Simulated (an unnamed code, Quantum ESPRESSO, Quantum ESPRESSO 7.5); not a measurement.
## honeycomb CdO, 1 layer in a field-effect set-up

Wanted: induced charge and band edges of honeycomb CdO, 1 layer beside a charged plate.

Program: Quantum ESPRESSO 7.5. Level of theory: plane-wave DFT, PBE, GBRV ultrasoft pseudopotentials (geometry by the unnamed code with PAW datasets; geometry under PBE). Results are calculated unless marked as measured.

### Step 1. Set-up

The cell holds 2 atoms: 1 O and 1 Cd. Cell: a = 3.680 Å, b = 3.680 Å, c = 22.000 Å, α = 90.0°, β = 90.0°, γ = 120.0°. It derives from CdO. Vacuum lies along c.

This sheet is a model structure: its symmetry is held, and its stability is not tested here.

### Step 2. Geometry from the unnamed code

A relaxation in the unnamed code fixes the structure of this slab for the runs on it.

input.yaml reads:

```yaml
crystal:
  lattice:
    - [3.68, 0.0, 0.0]
    - [-1.84, 3.1869734859, 0.0]
    - [0.0, 0.0, 22.0]
  atoms:
    - { symbol: O, position: [0.6666666667, 0.3333333333, 0.5] }
    - { symbol: Cd, position: [0.3333333333, 0.6666666667, 0.5] }
kpoints:
  mp_grid: { grid: [12, 12, 1] }
hamiltonian:
  xc: pbe
scf:
  occupations: { method: fermi_dirac, width: 0.05 }
  convergence: { dr2_threshold: 1.0e-08 }
efield:
  axis: 3
  dipole_correction: true
  ramp_position: 0.97
  ramp_width: 0.04
relax:
  f_tol: 0.01
  cell: { fix: [c, alpha, beta] }
output:
  write_potential: true
  write_density: true
  volumetric_format: npy
```

Launch:

```bash
$ dft run input.yaml --threads 4 --pin off --max-ram 8192MiB --backend cpu --events-out ev --progress --plain --runs-dir out
```

Numbers of over 12 decimals in the logs are rounded to 6 here.

The log of the run:

```text
Warning: relax.cell: scf.convergence.dr2_threshold = 1e-8 eV is looser than the 2e-10 eV advised for a relaxation that steers and ends on the stress (1e-10 eV for each atom of the cell: 2). What an SCF threshold leaves in a stress goes as its square root, and in the free energy as the threshold itself, and one threshold admits the most on a small cell: [figures from the program's tests cut] Set scf.convergence.dr2_threshold to 2e-10 eV or tighter. The threshold is an SCF's pass mark: one that does not reach it within its budget of iterations ends unconverged, or closes short of it on a stop that the run arms, and scf.convergence.dr2_threshold's page says what that costs each kind of run
Engine: dft, aarch64-unknown-linux-gnu
Pseudopotentials: kind: paw
Pseudopotential: O, paw, valence charge 6, recommended cutoff 420 eV (normal), O.paw
Pseudopotential: Cd, paw, valence charge 20, recommended cutoff 420 eV (normal), Cd.paw
Functional definition: PBE
  parameter kappa = 0.804
  parameter beta = 0.066725
  exchange = pbe_x(kappa = kappa, mu = beta*pi^2/3)
  correlation = pbe_c(beta = beta)
Crystal: 2 atoms, lattice volume = 258.017 Å³
Basis set: ecut = 420 eV, 5065 PW (Γ), exchange–correlation on 50×50×300 points (8 copies of the dense FFT grid, shifted against one another)
Bands: 17, of which v1, the nominal top of the filled ones, is band 13 counted from 1 (12 counted from 0)
Symmetry: 6 space group operations
k-points: 19 of 144 (time reversal used)
Non-local potential: O, projectors of the file, l = 0: 2, l = 1: 2, l = 2: 1
Non-local potential: Cd, projectors of the file, l = 0: 3, l = 1: 2, l = 2: 2, l = 3: 1
PAW form: soft (Blöchl's): semilocal exchange-correlation on the pseudo side does not see the compensation charge
PAW one-centre angular grid: O, 110 points (default); XC on 64 Gauss nodes
PAW one-centre angular grid: Cd, 590 points (default); XC on 64 Gauss nodes
Initial density: superposition of atomic densities (neutral atoms: chi_scale 0, normalization atom), corrected by the library's trained network
Initial wavefunctions: pseudopotential atomic-orbital guess
Functional: x = pbe(κ = 0.804, μ = 0.219515), c = pbe(β = 0.066725)
SCF iter   1: F=—  HF=-8820.901513 eV  |F-HF|=—  |Δ(HF+E_count)|=         —  Δρ=1.70e-3  dr2=4.14e-3  ethr=1.77e-3  p=0.000 e·Å  D=1.92e-7 V/Å  ΔV_dip=-0.00 eV  dr2_dipole=9.74e-11  V_vac-E_F(+/−)=4.44/4.44 eV  ⟨swp⟩=5.9  Hψ=1706  notcnv=0
efield: sawtooth ramp at fractional position 0.9700 (set: `efield.ramp_position`, or a place that a band, a saddle search or an elastic batch's reference lends), width 0.0400; the density the first Hamiltonian is built on has a dipole p = 0.000 e·Å; the dipole correction subtracts the counter field D = 1.92e-7 V/Å, which shifts the + side's vacuum level by -0.00 eV against the − side's; the planar-averaged density in the ramp window peaks in size at 1.7e-7 e/Å³
preconditioner: auto → none  [insulator: Δε(μ)=0.768 eV  Ē_g=11.619 eV  σ=0.050 eV  W_gap=1.00  n_scr=12 (ndim 8)  ℏωp=9.8 eV  f_vac=0.824  D(μ)=0.00/eV (n_scr^D=0)  ε∞_Penn≈1.7]
SCF iter   2: F=—  HF=-8820.901553 eV  |F-HF|=—  |Δ(HF+E_count)|=   3.95e-5  Δρ=7.86e-4  dr2=8.81e-4  ethr=1.59e-5  p=-0.000 e·Å  D=-5.65e-6 V/Å  ΔV_dip=0.00 eV  dr2_dipole=1.98e-10  V_vac-E_F(+/−)=4.57/4.57 eV  ⟨swp⟩=2.1  Hψ=624  notcnv=0
SCF iter   3: F=—  HF=-8820.902087 eV  |F-HF|=—  |Δ(HF+E_count)|=   5.35e-4  Δρ=6.66e-4  dr2=1.10e-3  ethr=3.39e-6  p=0.000 e·Å  D=5.90e-6 V/Å  ΔV_dip=-0.00 eV  dr2_dipole=2.47e-10  V_vac-E_F(+/−)=4.60/4.60 eV  ⟨swp⟩=2.1  Hψ=572  notcnv=0
SCF iter   4: F=—  HF=-8820.902016 eV  |F-HF|=—  |Δ(HF+E_count)|=   7.11e-5  Δρ=9.29e-5  dr2=2.36e-5  ethr=3.39e-6  p=0.000 e·Å  D=1.77e-6 V/Å  ΔV_dip=-0.00 eV  dr2_dipole=1.50e-11  V_vac-E_F(+/−)=4.64/4.64 eV  ⟨swp⟩=2.4  Hψ=615  notcnv=0
SCF iter   5: F=—  HF=-8820.902059 eV  |F-HF|=—  |Δ(HF+E_count)|=   4.30e-5  Δρ=4.89e-5  dr2=5.15e-6  ethr=9.08e-8  p=-0.000 e·Å  D=-5.53e-6 V/Å  ΔV_dip=0.00 eV  dr2_dipole=2.47e-10  V_vac-E_F(+/−)=4.65/4.65 eV  ⟨swp⟩=2.6  Hψ=581  notcnv=0
SCF iter   6: F=—  HF=-8820.902115 eV  |F-HF|=—  |Δ(HF+E_count)|=   5.52e-5  Δρ=2.20e-5  dr2=1.01e-6  ethr=1.98e-8  p=0.000 e·Å  D=4.30e-6 V/Å  ΔV_dip=-0.00 eV  dr2_dipole=1.18e-10  V_vac-E_F(+/−)=4.65/4.65 eV  ⟨swp⟩=1.8  Hψ=394  notcnv=0
SCF iter   7: F=—  HF=-8820.902114 eV  |F-HF|=—  |Δ(HF+E_count)|=   5.61e-7  Δρ=4.03e-6  dr2=3.08e-8  ethr=3.87e-9  p=-0.000 e·Å  D=-1.91e-6 V/Å  ΔV_dip=0.00 eV  dr2_dipole=3.29e-11  V_vac-E_F(+/−)=4.65/4.65 eV  ⟨swp⟩=2.1  Hψ=407  notcnv=0
SCF iter   8: F=-8820.902114 eV  HF=-8820.902114 eV  |F-HF|=3.41e-9  |Δ(HF+E_count)|=   3.82e-7  Δρ=7.48e-7  dr2=3.58e-9  ethr=3.85e-11  p=0.000 e·Å  D=7.13e-6 V/Å  ΔV_dip=-0.00 eV  dr2_dipole=3.57e-10  V_vac-E_F(+/−)=4.65/4.65 eV  ⟨swp⟩=7.9  Hψ=1737  notcnv=0
SCF 1 converged in 8 iterations: F = -8820.902114 eV  dr2 = 3.58e-9
  greatest PAW one-centre occupation: 1.000 electrons in one spin orbital (limit 2), on the Cd atom at site 1 (counted from 0), in its partial waves of l = 0
relax step   1: F+E_penalty+E_count = -8820.90211437 eV  Δ(F+E_penalty+E_count) = +0.000e0 eV  max|allowed force component| = 3.796e-5 eV/Å  Δτ_max = 0.0000 Å  P = -0.128 GPa  Ω = 258.017 Å³  fix = [c, alpha, beta]  reactions: c -0.000 GPa  (8 SCF iters, accepted)
Crystal: 2 atoms, lattice volume = 256.721 Å³
Basis set: ecut = 420 eV, 5005 PW (Γ), exchange–correlation on 50×50×300 points (8 copies of the dense FFT grid, shifted against one another)
Initial density: handed on by an earlier stage of this run
Initial wavefunctions: those handed on with the density
iter 1 solved again at ethr=1.84e-6 eV; its pass at ethr=3.10e-3 eV (dr2=4.80e-4 eV) is discarded
SCF iter   1: F=—  HF=-8820.903607 eV  |F-HF|=—  |Δ(HF+E_count)|=         —  Δρ=3.75e-4  dr2=3.91e-4  ethr=1.84e-6  p=0.000 e·Å  D=7.13e-6 V/Å  ΔV_dip=-0.00 eV  dr2_dipole=6.64e-10  V_vac-E_F(+/−)=4.65/4.65 eV  ⟨swp⟩=2.1  Hψ=1902  notcnv=0
efield: sawtooth ramp at fractional position 0.9700 (set: `efield.ramp_position`, or a place that a band, a saddle search or an elastic batch's reference lends), width 0.0400; the density the first Hamiltonian is built on has a dipole p = 0.000 e·Å; the dipole correction subtracts the counter field D = 7.13e-6 V/Å, which shifts the + side's vacuum level by -0.00 eV against the − side's; the planar-averaged density in the ramp window peaks in size at 1.5e-6 e/Å³
[...]
preconditioner: auto → none  [insulator: Δε(μ)=0.814 eV  Ē_g=11.746 eV  σ=0.050 eV  W_gap=1.00  n_scr=12 (ndim 8)  ℏωp=9.8 eV  f_vac=0.821  D(μ)=0.00/eV (n_scr^D=0)  ε∞_Penn≈1.7]
SCF iter   2: F=—  HF=-8820.903908 eV  |F-HF|=—  |Δ(HF+E_count)|=   1.89e-5  Δρ=2.27e-4  dr2=1.21e-4  ethr=3.89e-7  p=0.000 e·Å  D=4.12e-6 V/Å  ΔV_dip=-0.00 eV  dr2_dipole=6.70e-11  V_vac-E_F(+/−)=4.61/4.61 eV  ⟨swp⟩=2.0  Hψ=494  notcnv=0
SCF iter   3: F=—  HF=-8820.903878 eV  |F-HF|=—  |Δ(HF+E_count)|=   3.05e-5  Δρ=2.63e-5  dr2=8.09e-7  ethr=3.89e-7  p=0.000 e·Å  D=1.35e-6 V/Å  ΔV_dip=-0.00 eV  dr2_dipole=2.87e-13  V_vac-E_F(+/−)=4.62/4.62 eV  ⟨swp⟩=2.0  Hψ=392  notcnv=0
SCF iter   4: F=—  HF=-8820.903919 eV  |F-HF|=—  |Δ(HF+E_count)|=   4.16e-5  Δρ=4.03e-6  dr2=2.43e-8  ethr=3.11e-9  p=-0.000 e·Å  D=-1.23e-7 V/Å  ΔV_dip=0.00 eV  dr2_dipole=2.07e-11  V_vac-E_F(+/−)=4.62/4.62 eV  ⟨swp⟩=2.0  Hψ=495  notcnv=0
SCF iter   5: F=-8820.903919 eV  HF=-8820.903919 eV  |F-HF|=1.73e-9  |Δ(HF+E_count)|=   7.29e-9  Δρ=1.54e-6  dr2=2.65e-9  ethr=3.85e-11  p=0.000 e·Å  D=2.57e-6 V/Å  ΔV_dip=-0.00 eV  dr2_dipole=9.18e-12  V_vac-E_F(+/−)=4.62/4.62 eV  ⟨swp⟩=7.8  Hψ=1729  notcnv=0
SCF 3 converged in 5 iterations: F = -8820.903919 eV  dr2 = 2.65e-9
relax step   3: F+E_penalty+E_count = -8820.90391923 eV  Δ(F+E_penalty+E_count) = -3.420e-4 eV  max|allowed force component| = 1.447e-5 eV/Å  Δτ_max = 0.0000 Å  P = +0.001 GPa  Ω = 256.069 Å³  energy of the carried Pulay correction = +6.333e-4 eV  fix = [c, alpha, beta]  reactions: c +0.002 GPa  (5 SCF iters, accepted)
Initial wavefunctions: pseudopotential atomic-orbital guess (no wavefunctions were taken with the density)
iter 1 solved again at ethr=4.28e-7 eV; its pass at ethr=3.10e-3 eV (dr2=1.11e-4 eV) is discarded
SCF iter   1: F=—  HF=-8820.903274 eV  |F-HF|=—  |Δ(HF+E_count)|=         —  Δρ=1.92e-5  dr2=1.55e-7  ethr=4.28e-7  p=0.000 e·Å  D=2.57e-6 V/Å  ΔV_dip=-0.00 eV  dr2_dipole=9.05e-12  V_vac-E_F(+/−)=4.62/4.62 eV  ⟨swp⟩=3.4  Hψ=2630  notcnv=0
efield: sawtooth ramp at fractional position 0.9700 (set: `efield.ramp_position`, or a place that a band, a saddle search or an elastic batch's reference lends), width 0.0400; the density the first Hamiltonian is built on has a dipole p = 0.000 e·Å; the dipole correction subtracts the counter field D = 2.57e-6 V/Å, which shifts the + side's vacuum level by -0.00 eV against the − side's; the planar-averaged density in the ramp window peaks in size at 1.5e-6 e/Å³
eigensolver tolerance schedule: the retry pair's looser diagonalisation over-reported the residual by 717.54 of it (diagonalisation noise at 0.11 of the residual, at the tolerance the schedule requests for it); recorded, not acted on — ethr = c·dr2/N_el stays at c = 1.0e-1
preconditioner: auto → none  [insulator: Δε(μ)=0.807 eV  Ē_g=11.739 eV  σ=0.050 eV  W_gap=1.00  n_scr=12 (ndim 8)  ℏωp=9.8 eV  f_vac=0.821  D(μ)=0.00/eV (n_scr^D=0)  ε∞_Penn≈1.7]
SCF iter   2: F=—  HF=-8820.903316 eV  |F-HF|=—  |Δ(HF+E_count)|=   4.22e-5  Δρ=1.05e-5  dr2=1.26e-7  ethr=5.96e-10  p=0.000 e·Å  D=7.82e-7 V/Å  ΔV_dip=-0.00 eV  dr2_dipole=3.85e-12  V_vac-E_F(+/−)=4.62/4.62 eV  ⟨swp⟩=2.9  Hψ=640  notcnv=0
SCF iter   3: F=—  HF=-8820.903317 eV  |F-HF|=—  |Δ(HF+E_count)|=   4.63e-8  Δρ=7.13e-6  dr2=6.02e-8  ethr=4.83e-10  p=0.000 e·Å  D=1.80e-6 V/Å  ΔV_dip=-0.00 eV  dr2_dipole=7.53e-13  V_vac-E_F(+/−)=4.61/4.61 eV  ⟨swp⟩=2.0  Hψ=494  notcnv=0
SCF iter   4: F=-8820.903317 eV  HF=-8820.903317 eV  |F-HF|=9.64e-10  |Δ(HF+E_count)|=   1.28e-8  Δρ=1.29e-6  dr2=1.27e-9  ethr=3.85e-11  p=0.000 e·Å  D=1.70e-6 V/Å  ΔV_dip=-0.00 eV  dr2_dipole=3.46e-13  V_vac-E_F(+/−)=4.62/4.62 eV  ⟨swp⟩=7.2  Hψ=2084  notcnv=0
SCF 4 converged in 4 iterations: F = -8820.903317 eV  dr2 = 1.27e-9
relax step   4: F+E_penalty+E_count = -8820.90331652 eV  Δ(F+E_penalty+E_count) = +6.027e-4 eV  max|allowed force component| = 9.453e-6 eV/Å  Δτ_max = 0.0000 Å  P = -0.002 GPa  Ω = 256.069 Å³  fix = [c, alpha, beta]  reactions: c -0.000 GPa  stress off target by 3.09e-3 GPa on what of the cell is left free  SCF on the basis re-selected at this cell (its energy is not comparable with the rows above)  (4 SCF iters)
basis re-selected at this cell: Δ(F+E_penalty+E_count) = +6.027e-4 eV, ΔP = -0.004 GPa vs the last step (what re-selecting the basis moved, of the pressure what is left beyond the Pulay correction that the steps carried, after the strain that the cell walked since its last selection, with what the two solves' SCF thresholds leave and, on support functions, any second-order correction that the steps lacked; it is no m [...]
WARN: The output density's exchange-correlation potential varies sharply where the density is thin. Do not read a vacuum level from v_tot or v_xc, or from such a field of the output density. On a cell that repeats whose density bears no net charge and no dipole along the vacuum's axis use v_es (v_loc + v_h of the components); under efield.dipole_correction with no amplitude use v_es + v_field, which holds any externa [...]
SCF converged after 4 iterations
Free energy (F): -8820.903317 eV
Harris-Foulkes:  -8820.903317 eV  (|F-HF|=9.64e-10)
Internal energy: -8820.903310 eV  (E = F + TS)
E sigma→0 (E₀):  -8820.903313 eV
Entropy (-TS):   -0.000007 eV (-0.003 meV/atom)
Fermi energy:    -2.835768 eV
Dipole field:    D = 0.000001 V/Å  (p = 0.000001 e·Å, saw-weighted, corrected)
Work function:   Φ+ = 4.6151 eV   Φ− = 4.6152 eV
Levels:          The Fermi level and band energies are counted from a zero that moves with the ramp; work functions are not
--- Per-component energies (eV) ---
  E_band       = -765.101303
  E_kinetic    = 677.674336
  E_local      = -20143.580884  (includes V_loc(G=0)·N_el)
  E_nonlocal   = 82.948357
  E_hartree    = 9754.297082
  E_xc         = -249.034816
  E_vxc        = -313.680573  (∫ρ·V_xc dr)
  E_paw        = -4242.053962  (= ΣΔE_a)
  E_vpaw       = -577.057029  (= ΣTr[D̂ρ^β])
  E_aug_tail   = 0.002401  (compensation charges beyond the density's cutoff)
  E_efield     = 0.000000  (sawtooth field / dipole correction)
  E_vefield    = -0.000006  (∫n·V_field dr)
  E_ewald      = 5298.844177
  E_smearing   = -0.000007  (= −TS)
  E_closure    = 0.000000  (closes the sum)
  Σ components = -8820.903317   (vs F -8820.903317, Δ=0.00e0)
--- Forces (eV/Å), atoms counted from 1 ---
  atom   1  O      0.00000000    -0.00000000     0.00001002
  atom   2  Cd    -0.00000000     0.00000000    -0.00000888
  max |Σ_I F_I| component: 1.14e-6 eV/Å
--- Stress (GPa, compression-positive) ---
       -0.003086       0.000000       0.000000
        0.000000      -0.003086      -0.000000
        0.000000      -0.000000      -0.000294
  P = ⅓ Tr σ = -0.0022 GPa (-0.022 kbar)
--- Band table (eV; the first three rows and the last of 19) ---
  k-point 0: bands = [... 9 lower, -9.6792, -5.0147, -3.2649, -3.2649, -2.4579, 0.8183, 1.6401, 2.1473]
  k-point 1: bands = [... 9 lower, -9.6637, -4.9421, -3.7046, -3.3676, -2.0261, 0.8808, 1.7478, 2.2548]
  k-point 2: bands = [... 9 lower, -9.6227, -4.7438, -4.4271, -3.6473, -1.3162, 1.0644, 2.0688, 2.5760]
  k-point 18: bands = [... 9 lower, -9.0457, -6.4845, -6.0800, -3.7957, 2.5665, 2.8510, 4.2804, 5.0208]
--- Relaxed structure (3 steps of the walk, 3 accepted, 1 SCFs on fresh bases) ---
  F+E_penalty+E_count = -8820.90331652 eV   max|allowed force component| = 9.453e-6 eV/Å   (the final SCF, on the basis selected at the relaxed cell)
  cell:  # Å, volume = 256.0686 Å³
    - [3.666077, 0.0, 0]
    - [-1.833038, 3.174916, 0]
    - [0, 0, 22.0]
  atoms:
    - { symbol: O, position: [0.666667, 0.333333, 0.500000] }
    - { symbol: Cd, position: [0.333333, 0.666667, 0.500000] }
```

Run time: 4.8 s. Hardware: 4 threads of Arm Neoverse V2, shared host; peak memory 0.51 GiB.

Step by step:

| step | energy less that of the first step (eV) | largest force component (eV/Å) | pressure (GPa) | volume (Å³) |
| --- | --- | --- | --- | --- |
| 1 | 0.0000 | 0.0000 | -0.13 | 258.02 |
| 2 | -0.0015 | 0.0000 | -0.04 | 256.72 |
| 3 | -0.0018 | 0.0000 | 0.00 | 256.07 |
| 4* | -0.0012 | 0.0000 | 0.00 | 256.07 |

Relaxation steps marked * repeat the geometry before them on a plane-wave basis chosen anew for their cell, so energy and pressure can jump there.

| cell as run | before | after | change |
| --- | --- | --- | --- |
| a (Å) | 3.680 | 3.666 | -0.4 % |
| b (Å) | 3.680 | 3.666 | -0.4 % |

Final coordinates:

```xyz
2
Lattice="3.6661 0.0000 0.0000 -1.8330 3.1749 0.0000 0.0000 0.0000 22.0000" Properties=species:S:1:pos:R:3
O     1.8330    1.0583   11.0000
Cd    0.0000    2.1166   11.0000
```

Read from the output:

* free energy: -8820.9033 eV
* Fermi energy: -2.836 eV
* gap by band count: 0.8070 eV
* symmetry operations: 6
* dipole along the normal: 1.41e-6 e·Å
* vacuum level at the upper face over a Fermi level inside the gap: 4.615 eV
* vacuum level at the lower face over a Fermi level inside the gap: 4.615 eV

[end of part 1 of 7]

[Logs are printed without paths, hosts, clocks, repeated set-up lines and the standing remarks that a program may print on its own settings, such as how far it seeks lower states.]

[Hosts, paths, dates, database ids (printed as entryN), source tags and the programs' standing remarks are cut or masked in the printed files.]

[Maps of the electrostatic potential energy from the unnamed code leave out the sawtooth potential of an applied field or a dipole correction, so their vacuum need not be flat; planar profiles and work functions include it.]
